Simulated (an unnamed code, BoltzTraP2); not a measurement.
# Strain and the band edges of KAgF2 (invented, alpha-NaFeO2 type)

Aim: how do the band edges of KAgF2 (invented, alpha-NaFeO2 type) move and split under small strains? The cell was relaxed beforehand at this level; its volume lies 1.1 % over that of the starting entry.

Main program and level: unnamed code; DFT PBE, scalar-relativistic, plane waves, PAW.

### Step 1. The structure

The structure is trigonal, space group R-3m (No. 166). Conventional cell: a = 3.718 Å, b = 3.718 Å, c = 17.695 Å, α = 90.00°, β = 90.00°, γ = 120.00°. K has 6 F at 2.66 Å nearest. Nearest to Ag lie 6 F at 2.55 Å. Nearest to F lie 3 Ag at 2.55 Å and 3 K at 2.66 Å. Farther neighbours and most contacts between anions are not listed.

### Step 2. Tighter thresholds

The runs that follow take small differences, which need a base closer to rest than an ordinary relaxation gives.

File input.yaml:

```yaml
crystal:
  lattice:
    - [1.8591995496, 1.0734091964, 5.898168424]
    - [-1.8591995496, 1.0734091964, 5.898168424]
    - [0.0, -2.1468188849, 5.8981683344]
  atoms:
    - { symbol: K, position: [1.0, 0.0, 0.0] }
    - { symbol: Ag, position: [0.5, 0.5, 0.5] }
    - { symbol: F, position: [0.2445780475, 0.2445780475, 0.2445780475] }
    - { symbol: F, position: [0.7554219525, 0.7554219525, 0.7554219525] }
kpoints:
  mp_grid: { grid: [9, 9, 9] }
hamiltonian:
  xc: pbe
scf:
  occupations: { method: fixed }
output:
  forces: true
  stress: true
  eigenvalues: true
relax:
  adjacent_minimum: "off"
  f_tol: 0.001
  max_steps: 60
  cell: { stress_tol: 0.01 }
```

Run with:

```console
dft run input.yaml --threads 2 --pin off --max-ram 5120MiB --backend cpu --events-out ev --progress --plain --runs-dir out
```

Numbers of over 12 decimals in the logs are rounded to 6 here.

The log of the run:

```text
[...]
cell:  # Å, volume = 70.6637 Å³
    - [1.860183, 1.073977, 5.895145]
    - [-1.860183, 1.073977, 5.895145]
    - [0, -2.147954, 5.895145]
  atoms:
    - { symbol: K, position: [1.0, -5.551115123125783e-17, 1.1102230246251565e-16] }
    - { symbol: Ag, position: [0.5, 0.5, 0.5] }
    - { symbol: F, position: [0.244564, 0.244564, 0.244564] }
    - { symbol: F, position: [0.755436, 0.755436, 0.755436] }
[key lines of the parts left out:]
SCF converged after 5 iterations
Free energy (F): -10746.760055 eV
Fermi energy:    5.157527 eV
P = ⅓ Tr σ = 0.0000 GPa (0.000 kbar)
```

Run time: 14 s. Hardware: 2 threads of Arm Neoverse V2, shared host; peak memory 0.43 GiB.

Little changed from the start: no atom moved by 0.005 Å and no cell edge by 0.1 %.

Numbers from this step:

```
free energy                         : -10746.7601 eV
pressure                            : 2.65e-5 GPa
energy per atom                     : -2686.6900 eV
volume per atom                     : 17.67 Å³
VBM k                               : 0.1111, 0.1111, -0.3333
CBM k                               : 0, 0, 0
gap on the ground-state mesh        : 1.799 eV
direct gap on the ground-state mesh : 1.877 eV
```

### Step 3. Curvature at the band edges

Central differences along 13 directions give the curvature at each extremum. Two step lengths are used, which the caption names.

File input.yaml:

```yaml
crystal:
  lattice:
    - [1.8601827251, 1.0739768331, 5.8951448324]
    - [-1.8601827251, 1.0739768331, 5.8951448324]
    - [0.0, -2.1479541582, 5.8951447428]
  atoms:
    - { symbol: K, position: [1.0, 0.0, 0.0] }
    - { symbol: Ag, position: [0.5, 0.5, 0.5] }
    - { symbol: F, position: [0.2445644565, 0.2445644565, 0.2445644565] }
    - { symbol: F, position: [0.7554355435, 0.7554355435, 0.7554355435] }
kpoints:
  mp_grid: { grid: [9, 9, 9] }
hamiltonian:
  xc: pbe
scf:
  occupations: { method: gaussian, width: 0.01 }
  n_extra_bands: 10
output:
  eigenvalues: true
  eigenstates:
    kpoints:
      - [0.0, 0.0, 0.0]
      - [0.002368458, -0.002368458, 0.0]
      - [0.00136743, 0.00136743, -0.00273486]
      - [0.007505932, 0.007505932, 0.007505931]
      - [0.002641672, -0.000707834, -0.001933838]
      - [0.000707834, -0.002641672, 0.001933838]
      - [0.006982248, 0.003632742, 0.005307495]
      - [-0.003632742, -0.006982248, -0.005307495]
      [... 151 more points cut here ...]
checkpoint:
  read: start.run
  write: ck
  compress: false
  write_wavefunctions: false
  write_every: 100000
```

The log of the run:

```text
Warning: checkpoint.read: basis.xc_grid differs: saved 2, current 1 (points along each axis for each point of the dense box; where the key is left out runs that use forces, runs that use the stress, dielectric runs by a finite field, finite-displacement phonons, runs of phonons.displacement_patterns under a GGA or a meta-GGA, phonons by method: dfpt, dielectric runs by the response, runs on support functions, runs on [...]
[...]
--- Band table (eV; the first three rows and the last of 85) ---
  k-point 0: bands = [... 17 lower, 4.1357, 4.2673, 5.0793, 5.0793, 6.9565, 11.9562, 12.4134, 14.7814, ... 6 higher]
  k-point 1: bands = [... 17 lower, 4.1906, 4.2898, 5.0720, 5.0834, 7.2815, 11.9731, 12.6099, 14.6824, ... 6 higher]
  k-point 2: bands = [... 17 lower, 4.2967, 4.3485, 4.9950, 5.0999, 8.0796, 11.9918, 13.1417, 14.6071, ... 6 higher]
  k-point 84: bands = [... 17 lower, 4.1922, 4.2723, 5.0509, 5.1281, 8.0313, 10.3470, 13.1234, 14.3356, ... 6 higher]
[key lines of the parts left out:]
SCF converged after 3 iterations
Free energy (F): -10746.760120 eV
Fermi energy:    6.057043 eV
```

The job ended after 8.3 s (2 threads; peak memory 0.41 GiB).

Numbers from this step:

* gap: 1.796 eV
* least direct gap at the extrema: 1.877 eV

Principal masses from central differences at 0.008 and 0.03 1/Å; none where several bands meet, where no mass tensor could be fitted or where the gap at the point is too small for a parabola. Band extrema:

```tsv
band	point	k1	k2	k3	valleys in the zone	degeneracy	E - E_VBM (eV)	direct gap there (eV)	m1 (m_e)	m2 (m_e)	m3 (m_e)	DOS mass of one valley (m_e)	conductivity mass (m_e)	non-parabolicity (1/eV)
conduction	Γ	0	0	0	1	1	1.796	1.877	0.535	0.536	0.609	0.559	0.558	-
valence	L	0	0	-0.5	3	1	0	5.382	2.49	6.27	44.8	8.88	5.14	-
valence	T	-0.5	-0.5	-0.5	1	2	-0.0182	2.733	-	-	-	-	-	-
```

The refined gap is 1.796 eV, within a few meV of the value on the ground-state mesh.

### Step 4. Strained cell: uniform, +0.5 %

Uniform scaling of the cell gives the volume potentials and the stiffness against it.

The cell differs from the one that the last finished run ended in (a 6.274 → 6.306 Å, b 6.274 → 6.306 Å, c 6.274 → 6.306 Å).

File input.yaml:

```yaml
crystal:
  lattice:
    - [1.8694836387, 1.0793467173, 5.9246205566]
    - [-1.8694836387, 1.0793467173, 5.9246205566]
    - [0.0, -2.1586939289, 5.9246204665]
  atoms:
    - { symbol: K, position: [1.0, 0.0, 0.0] }
    - { symbol: Ag, position: [0.5, 0.5, 0.5] }
    - { symbol: F, position: [0.2445644565, 0.2445644565, 0.2445644565] }
    - { symbol: F, position: [0.7554355435, 0.7554355435, 0.7554355435] }
kpoints:
  mp_grid: { grid: [9, 9, 9] }
hamiltonian:
  xc: pbe
scf:
  occupations: { method: gaussian, width: 0.01 }
  n_extra_bands: 7
output:
  forces: true
  stress: true
  eigenvalues: true
  eigenstates:
    kpoints: [[0.0, 0.0, 0.0], [0.0, 0.0, 0.5], [0.0, 0.5, 0.0], [0.5, 0.0, 0.0]]
  write_potential: true
  volumetric_format: npy
relax:
  adjacent_minimum: "off"
  f_tol: 0.002
  max_steps: 30
```

The log of the run:

```text
[...]
--- Relaxed structure (3 steps of the walk, 3 accepted, 0 SCFs on fresh bases) ---
  F+E_penalty+E_count = -10746.75808489 eV   max|allowed force component| = 1.092e-5 eV/Å
  atoms:
    - { symbol: K, position: [1.0, -5.551115123125783e-17, 0.0] }
    - { symbol: Ag, position: [0.500000, 0.500000, 0.500000] }
    - { symbol: F, position: [0.244472, 0.244472, 0.244472] }
    - { symbol: F, position: [0.755528, 0.755528, 0.755528] }
[key lines of the parts left out:]
SCF converged after 5 iterations
Free energy (F): -10746.758085 eV
Fermi energy:    5.868281 eV
P = ⅓ Tr σ = -0.5889 GPa (-5.889 kbar)
```

Elapsed: 12 s, on 2 threads; peak memory 0.43 GiB.

No atom moved by 0.005 Å in the relaxation.

From the run's Fermi level; bands 1 to 21 are filled. Levels at the listed points:

```tsv
k1	k2	k3	band 19 (eV)	band 20 (eV)	band 21 (eV)	band 22 (eV)	band 23 (eV)	band 24 (eV)
0	0	0	-1.774	-0.9754	-0.9754	0.9019	5.875	6.329
0	0	0.5	-1.627	-1.109	-0.8994	4.438	5.433	5.88
0	0.5	0	-1.627	-1.109	-0.8994	4.438	5.433	5.88
0.5	0	0	-1.627	-1.109	-0.8994	4.438	5.433	5.88
```

The pressure is -0.59 GPa.

### Step 5. Strained cell: uniform, -0.5 %

The same strain reversed: the difference of the two runs gives the linear term.

The cell differs from the one that the last finished run ended in (a 6.306 → 6.243 Å, b 6.306 → 6.243 Å, c 6.306 → 6.243 Å).

Edit input.yaml of step 4 so:

```diff
@@ -2,5 +2,5 @@
   lattice:
-    - [1.8694836387, 1.0793467173, 5.9246205566]
-    - [-1.8694836387, 1.0793467173, 5.9246205566]
-    - [0.0, -2.1586939289, 5.9246204665]
+    - [1.8508818115, 1.0686069489, 5.8656691083]
+    - [-1.8508818115, 1.0686069489, 5.8656691083]
+    - [0.0, -2.1372143874, 5.8656690191]
   atoms:
```

The log of the run:

```text
[...]
Crystal: 4 atoms, lattice volume = 69.609 Å³
Basis set: ecut = 420 eV, 1381 PW (Γ), FFT grids on a1−a2, a2, −a2+a3, exchange–correlation on 50×90×50 points (8 copies of the dense FFT grid, shifted against one another)
Bands: 28, of which v1, the nominal top of the filled ones, is band 21 counted from 1 (20 counted from 0)
Symmetry: 12 space group operations
[...]
--- Relaxed structure (3 steps of the walk, 3 accepted, 0 SCFs on fresh bases) ---
  F+E_penalty+E_count = -10746.75798858 eV   max|allowed force component| = 6.209e-6 eV/Å
  atoms:
    - { symbol: K, position: [1.000000, 5.551115123125783e-17, 0.0] }
    - { symbol: Ag, position: [0.500000, 0.500000, 0.500000] }
    - { symbol: F, position: [0.244651, 0.244651, 0.244651] }
    - { symbol: F, position: [0.755349, 0.755349, 0.755349] }
[key lines of the parts left out:]
SCF converged after 4 iterations
Free energy (F): -10746.757989 eV
Fermi energy:    6.250286 eV
P = ⅓ Tr σ = 0.6381 GPa (6.381 kbar)
```

The job ended after 12 s (2 threads; peak memory 0.43 GiB; 23 s of CPU time).

No atom moved by 0.005 Å in the relaxation.

From the run's Fermi level; bands 1 to 21 are filled. Levels at the listed points:

```tsv
k1	k2	k3	band 19 (eV)	band 20 (eV)	band 21 (eV)	band 22 (eV)	band 23 (eV)	band 24 (eV)
0	0	0	-1.806	-0.9804	-0.9804	0.8972	5.924	6.382
0	0	0.5	-1.646	-1.107	-0.8946	4.534	5.42	5.889
0	0.5	0	-1.646	-1.107	-0.8946	4.534	5.42	5.889
0.5	0	0	-1.646	-1.107	-0.8946	4.534	5.42	5.889
```

The pressure is 0.64 GPa.

### Step 6. Strained cell: along x, +0.5 %

A stretch along x gives the potentials and stresses for that axis.

Edit input.yaml of step 5 so:

```diff
@@ -2,5 +2,5 @@
   lattice:
-    - [1.8508818115, 1.0686069489, 5.8656691083]
-    - [-1.8508818115, 1.0686069489, 5.8656691083]
-    - [0.0, -2.1372143874, 5.8656690191]
+    - [1.8694836387, 1.0739768331, 5.8951448324]
+    - [-1.8694836387, 1.0739768331, 5.8951448324]
+    - [0.0, -2.1479541582, 5.8951447428]
   atoms:
```

The log of the run:

```text
[...]
Crystal: 4 atoms, lattice volume = 71.017 Å³
Basis set: ecut = 420 eV, 1407 PW (Γ), FFT grids on a1−a2, a2, −a2+a3, exchange–correlation on 50×90×50 points (8 copies of the dense FFT grid, shifted against one another)
Bands: 28, of which v1, the nominal top of the filled ones, is band 21 counted from 1 (20 counted from 0)
Symmetry: 4 space group operations
[...]
--- Relaxed structure (4 steps of the walk, 4 accepted, 0 SCFs on fresh bases) ---
  F+E_penalty+E_count = -10746.75978609 eV   max|allowed force component| = 1.522e-3 eV/Å
  atoms:
    - { symbol: K, position: [1.0, 0.0, 0.0] }
    - { symbol: Ag, position: [0.500000, 0.500000, 0.500000] }
    - { symbol: F, position: [0.245545, 0.245545, 0.242438] }
    - { symbol: F, position: [0.754455, 0.754455, 0.757562] }
[key lines of the parts left out:]
SCF converged after 5 iterations
Free energy (F): -10746.759786 eV
Fermi energy:    5.995941 eV
P = ⅓ Tr σ = -0.2049 GPa (-2.049 kbar)
```

Run time: 38 s. Hardware: 2 threads; peak memory 0.56 GiB; 75 s of CPU time.

The steps of the relaxation:

```tsv
step	energy less that of the first step (eV)	largest force component (eV/Å)
1	0.0000	0.0064
2	0.0000	0.0045
3	0.0000	0.0024
4	-0.0001	0.0015
```

Forces are held to the 4 operations that the run works with; a distortion that breaks them can't arise in this run.

Final coordinates:

```xyz
4
Lattice="1.8695 1.0740 5.8951 -1.8695 1.0740 5.8951 0.0000 -2.1480 5.8951" Properties=species:S:1:pos:R:3 pbc="T T T"
K     1.8695    1.0740    5.8951
Ag    0.0000    0.0000    8.8427
F     0.0000    0.0067    4.3242
F     0.0000   -0.0067   13.3612
```

From the run's Fermi level; bands 1 to 21 are filled. Levels at the listed points:

```tsv
k1	k2	k3	band 19 (eV)	band 20 (eV)	band 21 (eV)	band 22 (eV)	band 23 (eV)	band 24 (eV)
0	0	0	-1.787	-0.9916	-0.9672	0.898	5.891	6.358
0	0	0.5	-1.639	-1.104	-0.9129	4.48	5.428	5.896
0	0.5	0	-1.638	-1.12	-0.8956	4.45	5.427	5.871
0.5	0	0	-1.638	-1.12	-0.8956	4.45	5.427	5.871
```

### Step 7. Strained cell: along x, -0.5 %

The opposite sign, so that central differences cancel the even orders.

Edit input.yaml of step 6 so:

```diff
@@ -2,4 +2,4 @@
   lattice:
-    - [1.8694836387, 1.0739768331, 5.8951448324]
-    - [-1.8694836387, 1.0739768331, 5.8951448324]
+    - [1.8508818115, 1.0739768331, 5.8951448324]
+    - [-1.8508818115, 1.0739768331, 5.8951448324]
     - [0.0, -2.1479541582, 5.8951447428]
```

The log of the run:

```text
[...]
Crystal: 4 atoms, lattice volume = 70.310 Å³
Basis set: ecut = 420 eV, 1395 PW (Γ), FFT grids on a1−a2, a2, −a2+a3, exchange–correlation on 50×90×50 points (8 copies of the dense FFT grid, shifted against one another)
Bands: 28, of which v1, the nominal top of the filled ones, is band 21 counted from 1 (20 counted from 0)
Symmetry: 4 space group operations
[...]
--- Relaxed structure (4 steps of the walk, 4 accepted, 0 SCFs on fresh bases) ---
  F+E_penalty+E_count = -10746.75975748 eV   max|allowed force component| = 1.869e-4 eV/Å
  atoms:
    - { symbol: K, position: [1.0, 5.551115123125783e-17, 0.0] }
    - { symbol: Ag, position: [0.500000, 0.500000, 0.500000] }
    - { symbol: F, position: [0.243694, 0.243694, 0.246526] }
    - { symbol: F, position: [0.756306, 0.756306, 0.753474] }
[key lines of the parts left out:]
SCF converged after 5 iterations
Free energy (F): -10746.759757 eV
Fermi energy:    6.126451 eV
P = ⅓ Tr σ = 0.2123 GPa (2.123 kbar)
```

Run time: 39 s. Hardware: 2 threads; peak memory 0.56 GiB; 77 s of CPU time.

The steps of the relaxation:

```tsv
step	energy less that of the first step (eV)	largest force component (eV/Å)
1	0.0000	0.0063
2	0.0000	0.0044
3	0.0000	0.0022
4	0.0000	0.0002
```

Forces are held to the 4 operations that the run works with; a distortion that breaks them can't arise in this run.

The relaxed structure:

```cif
data_structure
_symmetry_space_group_name_H-M 'P 1'
_symmetry_Int_Tables_number 1
_cell_length_a 6.2715
_cell_length_b 6.2715
_cell_length_c 6.2743
_cell_angle_alpha 34.456
_cell_angle_beta 34.456
_cell_angle_gamma 34.330
_cell_volume 70.31
loop_
_atom_site_label
_atom_site_type_symbol
_atom_site_fract_x
_atom_site_fract_y
_atom_site_fract_z
_atom_site_occupancy
K1 K 0.00000 0.00000 0.00000 1
Ag2 Ag 0.50000 0.50000 0.50000 1
F3 F 0.24369 0.24369 0.24653 1
F4 F 0.75631 0.75631 0.75347 1
```

From the run's Fermi level; bands 1 to 21 are filled. Levels at the listed points:

```tsv
k1	k2	k3	band 19 (eV)	band 20 (eV)	band 21 (eV)	band 22 (eV)	band 23 (eV)	band 24 (eV)
0	0	0	-1.801	-0.997	-0.9733	0.8928	5.9	6.349
0	0	0.5	-1.641	-1.12	-0.8903	4.482	5.419	5.866
0	0.5	0	-1.637	-1.105	-0.9054	4.512	5.418	5.89
0.5	0	0	-1.637	-1.105	-0.9054	4.512	5.418	5.89
```

(Part 1 of 2 ends here.)

[Launcher and loader lines and one remark on files are left out of these logs.]

[Logs are printed without paths, hosts, clocks, repeated set-up lines and the standing remarks that a program may print on its own settings, such as how far it seeks lower states.]

[Hosts, paths, dates, database ids (printed as entryN), source tags and the programs' standing remarks are cut or masked in the printed files.]
